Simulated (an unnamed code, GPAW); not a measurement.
## 1T-CrSTe under 1T-VSe2, AA': work function by functional and basis

Aim: the work function of both faces of 1T-CrSTe under 1T-VSe2, AA', and its spread over functionals and bases.

Method: unnamed-code plane waves; layer without images along its normal, relaxation of atoms and in-plane cell, with D3(BJ) dispersion; PAW set soft_1, in the first sound run; inputs show where later runs differ, in GPAW 26.7.0 and the unnamed code.

**1. Set-up**

The cell holds 6 atoms: 1 Te, 1 Cr, 1 S, 2 Se and 1 V. Its edges and angles: a = 3.348 Å, b = 3.347 Å, c = 25.615 Å, α = 90.0°, β = 90.0°, γ = 120.0°. Regions: layer 1: 1T-CrSTe, 3 atoms (1 Te, 1 Cr and 1 S); layer 2: 1T-VSe2, 3 atoms (2 Se and 1 V). Vacuum lies along c.

**2. Relaxing the atoms**

The atoms are relaxed first, since the surface dipole, and with it the work function, follows the positions of the outer layers.

Contents of input.yaml:

```yaml
crystal:
  lattice:
    - [3.3475, 0.0, 0.0]
    - [-1.67375, 2.8990200392, 0.0]
    - [0.0, 0.0, 25.6153779803]
  atoms:
    - { symbol: Te, position: [0.6666666667, 0.3333333333, 0.3123123932] }
    - { symbol: Cr, position: [0.0, 0.0, 0.3827277643], spin: 3.0 }
    - { symbol: S, position: [0.3333333333, 0.6666666667, 0.4323032478] }
    - { symbol: Se, position: [0.6666666667, 0.3333333333, 0.5513723477] }
    - { symbol: V, position: [0.3333333333, 0.6666666667, 0.6195299772], spin: 1.0 }
    - { symbol: Se, position: [0.0, 0.0, 0.6876876068] }
  periodic: [true, true, false]
magnetization:
  spin_polarized: true
kpoints:
  mp_grid: { grid: [9, 9, 1] }
hamiltonian:
  xc: pbe
  dispersion: d3bj
  pseudopotentials: { kind: paw, paw: { folder: soft_1 } }
scf:
  occupations: { method: fermi_dirac, width: 0.05 }
relax:
  f_tol: 0.01
  max_steps: 90
  cell: {}
```

The run is started by

```console
$ dft run input.yaml --threads 4 --pin off --max-ram 8192MiB --backend cpu --events-out ev --progress --plain --runs-dir out
```

Numbers of over 12 decimals in the logs are rounded to 6 here.

What it wrote:

```text
Warning: crystal.periodic: the lattice vector that does not repeat stood 0.000° off the slab's normal, 25.615 Å along it as the deck builds it. The run solves the slab on a vector along the normal, 43.031 Å long, with every atom where it was (on the deck's vector they left 16.00 Å outside them, and the widest stretch free of ions among them is 3.05 Å). A fractional position that the run reports is one of the run's ce [...]
crystal.periodic: the lattice vector that does not repeat stood 0.000° off the slab's normal, 25.615 Å along it as the deck builds it. The run solves the slab on a vector along the normal, 43.031 Å long, with every atom where it was (on the deck's vector they left 16.00 Å outside them, and the widest stretch free of ions among them is 3.05 Å). A fractional position that the run reports is one of the run's cell, which [...]
Engine: dft, x86_64-unknown-linux-gnu
Pseudopotentials: kind: paw
Pseudopotential: Te, paw, valence charge 16, recommended cutoff 420 eV (normal), soft_1/Te.paw
Pseudopotential: Cr, paw, valence charge 14, recommended cutoff 420 eV (normal), soft_1/Cr.paw
Pseudopotential: S, paw, valence charge 6, recommended cutoff 420 eV (normal), soft_1/S.paw
Pseudopotential: Se, paw, valence charge 16, recommended cutoff 420 eV (normal), soft_1/Se.paw
Pseudopotential: V, paw, valence charge 13, recommended cutoff 420 eV (normal), soft_1/V.paw
Functional definition: PBE
  parameter kappa = 0.804
  parameter beta = 0.066725
  exchange = pbe_x(kappa = kappa, mu = beta*pi^2/3)
  correlation = pbe_c(beta = beta)
Crystal: 6 atoms, lattice volume = 417.591 Å³
Basis set: ecut = 420 eV, 8291 PW (Γ), exchange–correlation on 48×48×576 points (8 copies of the dense FFT grid, shifted against one another)
Bands: 51, of which v1, the nominal top of the filled ones, is band 41 counted from 1 (40 counted from 0)
Symmetry: 6 space group operations
Space group: P3m1 (ITA 156), of the structure as read, at distance tolerance 7.5e-5 Å
Magnetic group: BNS 156.49 (UNI 1279), of the structure as read, at distance tolerance 7.5e-5 Å
k-points: 12 of 81 (time reversal used)
Non-local potential: Te, projectors of the file, l = 0: 2, l = 1: 2, l = 2: 2, l = 3: 1
Non-local potential: Cr, projectors of the file, l = 0: 3, l = 1: 2, l = 2: 3, l = 3: 1
Non-local potential: S, projectors of the file, l = 0: 2, l = 1: 2, l = 2: 1
Non-local potential: Se, projectors of the file, l = 0: 2, l = 1: 2, l = 2: 3, l = 3: 1
Non-local potential: V, projectors of the file, l = 0: 3, l = 1: 2, l = 2: 3, l = 3: 1
PAW form: soft (Blöchl's): semilocal exchange-correlation on the pseudo side does not see the compensation charge
PAW one-centre angular grid: Te, 590 points (default); XC on 64 Gauss nodes
PAW one-centre angular grid: Cr, 590 points (default); XC on 64 Gauss nodes
PAW one-centre angular grid: S, 110 points (default); XC on 64 Gauss nodes
PAW one-centre angular grid: Se, 590 points (default); XC on 64 Gauss nodes
PAW one-centre angular grid: V, 590 points (default); XC on 64 Gauss nodes
Starting moments: Σ|m| = 4 μB on 2 of 6 sites
Initial wavefunctions: pseudopotential atomic-orbital guess
Functional: x = pbe(κ = 0.804, μ = 0.219515), c = pbe(β = 0.066725)
SCF iter   1: F=—  HF=-25116.996652 eV  |F-HF|=—  |Δ(HF+E_count)|=         —  Δρ=2.51e-2 (↑2.51e-2 ↓1.61e-2)  dr2=1.29e1  dr2_m=2.20e-1  M=2.991 μB ∫|m|=3.696 μB  β_m=0.30  ethr=3.10e-3  ⟨swp⟩=19.1  Hψ=8029  notcnv=0
Mixer restart at iter 1: flushing history
preconditioner: auto → LDOS  [metal: Δε(μ)=0.060 eV  Ē_g=7.878 eV  σ=0.050 eV  W_gap=0.29  n_scr=28 (ndim 8)  ℏωp=10.8 eV  f_vac=0.685  D(μ)=4.76/eV (n_scr^D=18)]
spin=Collinear: LDOS preconditioning applied to the charge; magnetization (m = ρ↑ − ρ↓) channel mixes plain (no charge-response kernel on spin).
SCF iter   2: F=—  HF=-25115.689926 eV  |F-HF|=—  |Δ(HF+E_count)|=    1.31e0  Δρ=1.30e-2 (↑1.30e-2 ↓1.09e-2)  dr2=5.51e0  dr2_m=7.38e-2  M=3.060 μB ∫|m|=3.785 μB  β_m=0.47  ethr=3.10e-3  ⟨swp⟩=3.5  Hψ=2374  notcnv=0  defer=50
SCF iter   3: F=—  HF=-25115.352643 eV  |F-HF|=—  |Δ(HF+E_count)|=   3.37e-1  Δρ=3.27e-3 (↑2.64e-3 ↓3.27e-3)  dr2=2.31e-1  dr2_m=1.59e-2  M=3.111 μB ∫|m|=3.873 μB  β_m=0.56  ethr=3.10e-3  ⟨swp⟩=3.5  Hψ=2492  notcnv=0  defer=50
SCF iter   4: F=—  HF=-25115.388123 eV  |F-HF|=—  |Δ(HF+E_count)|=         —  Δρ=1.51e-3 (↑1.08e-3 ↓1.51e-3)  dr2=1.12e-2  dr2_m=5.42e-3  M=3.151 μB ∫|m|=3.976 μB  β_m=0.56  ethr=2.85e-4  ⟨swp⟩=3.4  Hψ=2335  notcnv=0  defer=47
SCF iter   5: F=—  HF=-25115.393074 eV  |F-HF|=—  |Δ(HF+E_count)|=   4.95e-3  Δρ=1.02e-3 (↑1.02e-3 ↓8.65e-4)  dr2=1.26e-3  dr2_m=3.16e-3  M=3.176 μB ∫|m|=4.023 μB  β_m=0.78  ethr=1.39e-5  ⟨swp⟩=3.4  Hψ=2400  notcnv=0  defer=47
SCF iter   6: F=—  HF=-25115.394179 eV  |F-HF|=—  |Δ(HF+E_count)|=         —  Δρ=4.31e-4 (↑4.31e-4 ↓3.86e-4)  dr2=4.12e-4  dr2_m=5.91e-4  M=3.186 μB ∫|m|=4.057 μB  β_m=0.78  ethr=1.56e-6  ⟨swp⟩=3.5  Hψ=2447  notcnv=0  defer=47
SCF iter   7: F=—  HF=-25115.394182 eV  |F-HF|=—  |Δ(HF+E_count)|=   3.39e-6  Δρ=2.08e-4 (↑2.08e-4 ↓1.40e-4)  dr2=4.00e-4  dr2_m=1.03e-4  M=3.190 μB ∫|m|=4.074 μB  β_m=0.86  ethr=5.09e-7  ⟨swp⟩=3.2  Hψ=2620  notcnv=0  defer=48
SCF iter   8: F=—  HF=-25115.394173 eV  |F-HF|=—  |Δ(HF+E_count)|=   8.92e-6  Δρ=5.55e-5 (↑5.55e-5 ↓5.29e-5)  dr2=7.76e-5  dr2_m=7.16e-6  M=3.192 μB ∫|m|=4.079 μB  β_m=0.89  ethr=4.94e-7  ⟨swp⟩=2.7  Hψ=1885  notcnv=0  defer=47
SCF iter   9: F=—  HF=-25115.394184 eV  |F-HF|=—  |Δ(HF+E_count)|=   1.07e-5  Δρ=7.46e-5 (↑7.46e-5 ↓3.03e-5)  dr2=4.50e-5  dr2_m=5.57e-6  M=3.192 μB ∫|m|=4.080 μB  β_m=0.69  ethr=9.58e-8  ⟨swp⟩=3.0  Hψ=2526  notcnv=0  defer=48
SCF iter  10: F=—  HF=-25115.394170 eV  |F-HF|=—  |Δ(HF+E_count)|=   1.37e-5  Δρ=7.22e-6 (↑7.22e-6 ↓3.99e-6)  dr2=1.28e-6  dr2_m=8.81e-8  M=3.192 μB ∫|m|=4.080 μB  β_m=0.78  ethr=5.55e-8  ⟨swp⟩=3.6  Hψ=2697  notcnv=0  defer=47
SCF iter  11: F=—  HF=-25116.682821 eV  |F-HF|=—  |Δ(HF+E_count)|=         —  Δρ=2.88e-2 (↑2.88e-2 ↓2.86e-2)  dr2=1.46e-2  dr2_m=3.16e0  M=1.398 μB ∫|m|=4.128 μB  β_m=1.00  ethr=1.58e-9  ⟨swp⟩=2.7  Hψ=2059  notcnv=0  defer=47
Mixer restart at iter 11: flushing history
SCF iter  12: F=—  HF=-25115.398790 eV  |F-HF|=—  |Δ(HF+E_count)|=    1.28e0  Δρ=2.43e-3 (↑2.43e-3 ↓2.10e-3)  dr2=4.12e-2  dr2_m=1.93e-2  M=1.574 μB ∫|m|=3.989 μB  β_m=0.78  ethr=6.17e-5  ⟨swp⟩=3.8  Hψ=2890  notcnv=0  defer=48
[...]
relax step   5: F+E_penalty+E_count = -25115.85350983 eV  Δ(F+E_penalty+E_count) = -4.964e-4 eV  max|allowed force component| = 1.508e-2 eV/Å  Δτ_max = 0.0178 Å  P = +0.031 N/m  Ω = 420.098 Å³  energy of the carried Pulay correction = -1.863e-4 eV  fix = [c, alpha, beta]  reactions: c +0.000 N/m  (6 SCF iters, dr2 threshold 1.84e-7 eV, accepted)
[...]
relax step   6: F+E_penalty+E_count = -25115.85352878 eV  Δ(F+E_penalty+E_count) = -1.895e-5 eV  max|allowed force component| = 5.363e-3 eV/Å  Δτ_max = 0.0040 Å  P = +0.008 N/m  Ω = 420.228 Å³  energy of the carried Pulay correction = -1.959e-4 eV  fix = [c, alpha, beta]  reactions: c +0.000 N/m  (7 SCF iters, dr2 threshold 1.42e-8 eV, accepted)
Initial wavefunctions: pseudopotential atomic-orbital guess (no wavefunctions were taken with the density)
iter 1 solved again at ethr=1.10e-6 eV; its pass at ethr=3.10e-3 eV (dr2=8.94e-4 eV) is discarded
SCF iter   1: F=—  HF=-25115.847280 eV  |F-HF|=—  |Δ(HF+E_count)|=         —  Δρ=7.97e-5 (↑7.97e-5 ↓6.51e-5)  dr2=1.95e-6  dr2_m=7.20e-7  M=3.220 μB ∫|m|=3.913 μB  β_m=0.65  ethr=1.10e-6  ⟨swp⟩=6.1  Hψ=12169  notcnv=0
eigensolver tolerance schedule: the retry pair's looser diagonalisation over-reported the residual by 456.96 of it (diagonalisation noise at 0.19 of the residual, at the tolerance the schedule requests for it); recorded, not acted on — ethr = c·dr2/N_el stays at c = 1.0e-1
preconditioner: auto → LDOS  [metal: Δε(μ)=0.068 eV  Ē_g=7.546 eV  σ=0.050 eV  W_gap=0.33  n_scr=22 (ndim 8)  ℏωp=10.7 eV  f_vac=0.699  D(μ)=2.40/eV (n_scr^D=12)]
spin=Collinear: LDOS preconditioning applied to the charge; magnetization (m = ρ↑ − ρ↓) channel mixes plain (no charge-response kernel on spin).
SCF iter   2: F=—  HF=-25115.852228 eV  |F-HF|=—  |Δ(HF+E_count)|=   4.95e-3  Δρ=2.79e-5 (↑2.79e-5 ↓2.28e-5)  dr2=4.48e-7  dr2_m=8.87e-8  M=3.220 μB ∫|m|=3.913 μB  β_m=0.62  ethr=2.41e-9  ⟨swp⟩=4.9  Hψ=3666  notcnv=0
SCF iter   3: F=—  HF=-25115.853588 eV  |F-HF|=—  |Δ(HF+E_count)|=   1.36e-3  Δρ=4.48e-6 (↑4.48e-6 ↓3.67e-6)  dr2=1.22e-7  dr2_m=2.59e-9  M=3.220 μB ∫|m|=3.913 μB  β_m=0.56  ethr=5.53e-10  ⟨swp⟩=4.1  Hψ=2631  notcnv=0
SCF iter   4: F=—  HF=-25115.853687 eV  |F-HF|=—  |Δ(HF+E_count)|=   9.96e-5  Δρ=6.97e-7 (↑6.97e-7 ↓5.23e-7)  dr2=4.06e-9  dr2_m=1.54e-10  M=3.220 μB ∫|m|=3.913 μB  β_m=0.58  ethr=1.51e-10  ⟨swp⟩=3.4  Hψ=2075  notcnv=0
SCF iter   5: F=—  HF=-25115.853693 eV  |F-HF|=—  |Δ(HF+E_count)|=   5.95e-6  Δρ=1.75e-7 (↑1.75e-7 ↓1.22e-7)  dr2=4.69e-10  dr2_m=2.88e-11  M=3.220 μB ∫|m|=3.913 μB  β_m=0.61  ethr=5.02e-12  ⟨swp⟩=4.0  Hψ=2676  notcnv=0
SCF iter   6: F=—  HF=-25115.853765 eV  |F-HF|=—  |Δ(HF+E_count)|=   7.17e-5  Δρ=1.35e-7 (↑1.35e-7 ↓8.76e-8)  dr2=8.91e-10  dr2_m=1.57e-11  M=3.220 μB ∫|m|=3.913 μB  β_m=0.61  ethr=1.00e-12  ⟨swp⟩=5.2  Hψ=3056  notcnv=0
SCF iter   7: F=—  HF=-25115.853765 eV  |F-HF|=—  |Δ(HF+E_count)|=   1.10e-8  Δρ=8.64e-8 (↑8.64e-8 ↓5.74e-8)  dr2=1.77e-10  dr2_m=7.57e-12  M=3.220 μB ∫|m|=3.913 μB  β_m=0.81  ethr=1.00e-12  ⟨swp⟩=2.3  Hψ=1499  notcnv=0
SCF iter   8: F=—  HF=-25115.853765 eV  |F-HF|=—  |Δ(HF+E_count)|=   1.31e-8  Δρ=2.73e-8 (↑2.73e-8 ↓2.05e-8)  dr2=2.94e-11  dr2_m=3.23e-13  M=3.220 μB ∫|m|=3.913 μB  β_m=0.73  ethr=1.00e-12  ⟨swp⟩=2.8  Hψ=1778  notcnv=0
SCF iter   9: F=-25115.853765 eV  HF=-25115.853765 eV  |F-HF|=7.31e-10  |Δ(HF+E_count)|=  3.60e-10  Δρ=1.32e-8 (↑1.32e-8 ↓8.62e-9)  dr2=7.40e-12  dr2_m=1.27e-13  M=3.220 μB ∫|m|=3.913 μB  ethr=1.00e-12  ⟨swp⟩=8.0  Hψ=6518  notcnv=0
WARN: dispersion: an atom stands within reach of a switch of its C6 between two reference coordination numbers of its element: through that C6 alone, e_disp changes by 0.025 eV or more while the distances to its neighbours run over a stretch of 0.05 Å that contains this geometry (sites counted from 0 in the run's list of atoms or, in a supercell that it derives, in that cell's: here a list of 6) — site 1 (Cr): coordination number 6.371 (about 6.10 to 6.64 with every neighbour 0.05 Å farther or nearer), switch near 6.223 between the references 10.619 (weight 1.00) and 1.827 (weight 0.00), e_disp changing by some 0.23 eV. [rest of the remark cut]
SCF 7 converged in 9 iterations: F = -25115.853765 eV  dr2 = 7.40e-12
relax step   7: F+E_penalty+E_count = -25115.85376488 eV  Δ(F+E_penalty+E_count) = -2.361e-4 eV  max|allowed force component| = 5.352e-3 eV/Å  Δτ_max = 0.0000 Å  P = +0.017 N/m  Ω = 420.228 Å³  fix = [c, alpha, beta]  reactions: c +0.000 N/m  stress off target by 1.67e-2 N/m on what of the cell is left free  SCF on the basis re-selected at this cell (its energy is not comparable with the rows above)  (9 SCF iters)
basis re-selected at this cell: Δ(F+E_penalty+E_count) = -2.361e-4 eV, ΔP = +0.009 N/m vs the last step (what re-selecting the basis moved, of the pressure what is left beyond the Pulay correction that the steps carried, after the strain that the cell walked since its last selection, with what the two solves' SCF thresholds leave and, on support functions, any second-order correction that the steps lacked; it is no m [...]
SCF converged after 9 iterations
Magnetization: 3.2200 μB (42.1100 up, 38.8900 down)
Absolute magnetization: 3.9123 μB (∫|ρ↑−ρ↓|, with the PAW one-centre terms)
Spin contamination: 0.1782 ħ² per cell (⟨S²⟩ above its minimum at these occupations)
Per-site moments (μB) at R_I (Å): [(-0.077311, 1.138129), (2.323367, 0.940692), (-0.060072, 0.940692), (-0.044004, 1.025062), (0.674563, 1.025062), (-0.044016, 1.027792)]
Free energy (F): -25115.853765 eV
Harris-Foulkes:  -25115.853765 eV  (|F-HF|=7.31e-10)
Internal energy: -25115.833343 eV  (E = F + TS)
E sigma→0 (E₀):  -25115.843554 eV
Entropy (-TS):   -0.020422 eV (-3.404 meV/atom)
Fermi energy:    -4.760541 eV
--- Per-component energies (eV) ---
  E_band       = -2647.220567
  E_kinetic    = 1097.966006
  E_local      = -425064.210601  (includes V_loc(G=0)·N_el)
  E_nonlocal   = -480.863064
  E_hartree    = 211863.173300
  E_xc         = -612.528786
  E_vxc        = -658.365368  (∫ρ·V_xc dr)
  E_paw        = -11886.912417  (= ΣΔE_a)
  E_vpaw       = -1268.095524  (= ΣTr[D̂ρ^β])
  E_aug_tail   = 0.001318  (compensation charges beyond the density's cutoff)
  E_ewald      = 199969.714083
  E_disp       = -2.173183  (pairwise vdW)
  E_smearing   = -0.020422  (= −TS)
  E_closure    = -0.000000  (closes the sum)
  Σ components = -25115.853765   (vs F -25115.853765, Δ=0.00e0)
--- Forces (eV/Å), atoms counted from 1 ---
  atom   1  Te    -0.00000000     0.00000000     0.00483787
  atom   2  Cr    -0.00000000     0.00000000    -0.00535176
  atom   3  S     -0.00000000     0.00000000     0.00050707
  atom   4  Se    -0.00000000     0.00000000     0.00459755
  atom   5  V     -0.00000000     0.00000000    -0.00478196
  atom   6  Se     0.00000000    -0.00000000     0.00019152
  max |Σ_I F_I| component: 2.87e-7 eV/Å
--- 2D stress c σ (N/m, compression-positive) ---
        0.016688      -0.000000      -0.000000
       -0.000000       0.016688      -0.000000
       -0.000000      -0.000000       0.000000
  P = ½ c Tr σ = 0.0167 N/m
--- Relaxed structure (6 steps of the walk, 6 accepted, 1 SCFs on fresh bases) ---
  F+E_penalty+E_count = -25115.85376488 eV   max|allowed force component| = 5.352e-3 eV/Å   (the final SCF, on the basis selected at the relaxed cell)
  cell:  # Å, volume = 420.2281 Å³
    - [3.358055, 0, 0]
    - [-1.679027, 2.908161, 0]
    - [0, 0, 43.030756]
  atoms:
    - { symbol: Te, position: [0.666667, 0.333333, 0.187919] }
    - { symbol: Cr, position: [9.409020465526971e-18, 0, 0.233540] }
    - { symbol: S, position: [0.333333, 0.666667, 0.261443] }
    - { symbol: Se, position: [0.666667, 0.333333, 0.328649] }
    - { symbol: V, position: [0.333333, 0.666667, 0.364774] }
    - { symbol: Se, position: [-1.3551837721624763e-17, 0, 0.401144] }
```

The job ended after 87 s (4 threads of Intel Xeon Platinum 8488C (Sapphire Rapids), shared host; peak memory 1.3 GiB; 5.1 min of CPU time).

The steps of the relaxation:

| step | energy less that of the first step (eV) | largest force component (eV/Å) | volume (Å³) |
| --- | --- | --- | --- |
| 1 | 0.0000 | 1.7668 | 417.59 |
| 2 | -0.4319 | 0.3666 | 419.41 |
| 3 | -0.4566 | 0.1645 | 418.68 |
| 4 | -0.4588 | 0.0542 | 420.18 |
| 5 | -0.4593 | 0.0151 | 420.10 |
| 6 | -0.4594 | 0.0054 | 420.23 |
| 7* | -0.4596 | 0.0054 | 420.23 |

Relaxation steps marked * repeat the geometry before them on a plane-wave basis chosen anew for their cell, so energy and pressure can jump there.

The run keeps the 6 symmetry operations that it works with, so distortions that break them were not tested.

| cell as run | before | after | change |
| --- | --- | --- | --- |
| a (Å) | 3.348 | 3.358 | +0.3 % |
| b (Å) | 3.347 | 3.358 | +0.3 % |

The atoms that moved most (Å, along periodic axes as changes of fractional coordinates times the final cell, across vacuum about the mean position):

| atom | dx | dy | dz | length |
| --- | --- | --- | --- | --- |
| Se6 | 0.000 | 0.000 | -0.354 | 0.354 |
| Cr2 | 0.000 | 0.000 | 0.246 | 0.246 |
| S3 | 0.000 | 0.000 | 0.176 | 0.176 |
| V5 | 0.000 | 0.000 | -0.173 | 0.173 |
| Te1 | 0.000 | 0.000 | 0.086 | 0.086 |
| Se4 | 0.000 | 0.000 | 0.018 | 0.018 |

Final coordinates:

```xyz
6
Lattice="3.3581 0.0000 0.0000 -1.6790 2.9082 0.0000 0.0000 0.0000 43.0308" Properties=species:S:1:pos:R:3
Te    1.6790    0.9694    8.0863
Cr    0.0000    0.0000   10.0494
S     0.0000    1.9388   11.2501
Se    1.6790    0.9694   14.1420
V     0.0000    1.9388   15.6965
Se    0.0000    0.0000   17.2615
```

Numbers from this step:

```yaml
free_energy: -25115.8538 eV
smearing_term_ts: 0.02042 eV
magnetization: 3.220 μB
absolute_magnetization: 3.912 μB
site_moments: -0.07731, 2.323, -0.06007, -0.04400, 0.6746, -0.04402 μB
symmetry_operations: 6
```

Site moment by atom:

| atom | site moment (μB) |
| --- | --- |
| Te1 | -0.08 |
| Cr2 | 2.32 |
| S3 | -0.06 |
| Se4 | -0.04 |
| V5 | 0.67 |
| Se6 | -0.04 |

The relaxation lowered the energy of the cell by 0.460 eV.

(Part 1 of 3 ends here.)

[Logs are printed without paths, hosts, clocks, repeated set-up lines and the standing remarks that a program may print on its own settings, such as how far it seeks lower states.]

[Hosts, paths, dates, database ids (printed as entryN), source tags and the programs' standing remarks are cut or masked in the printed files.]
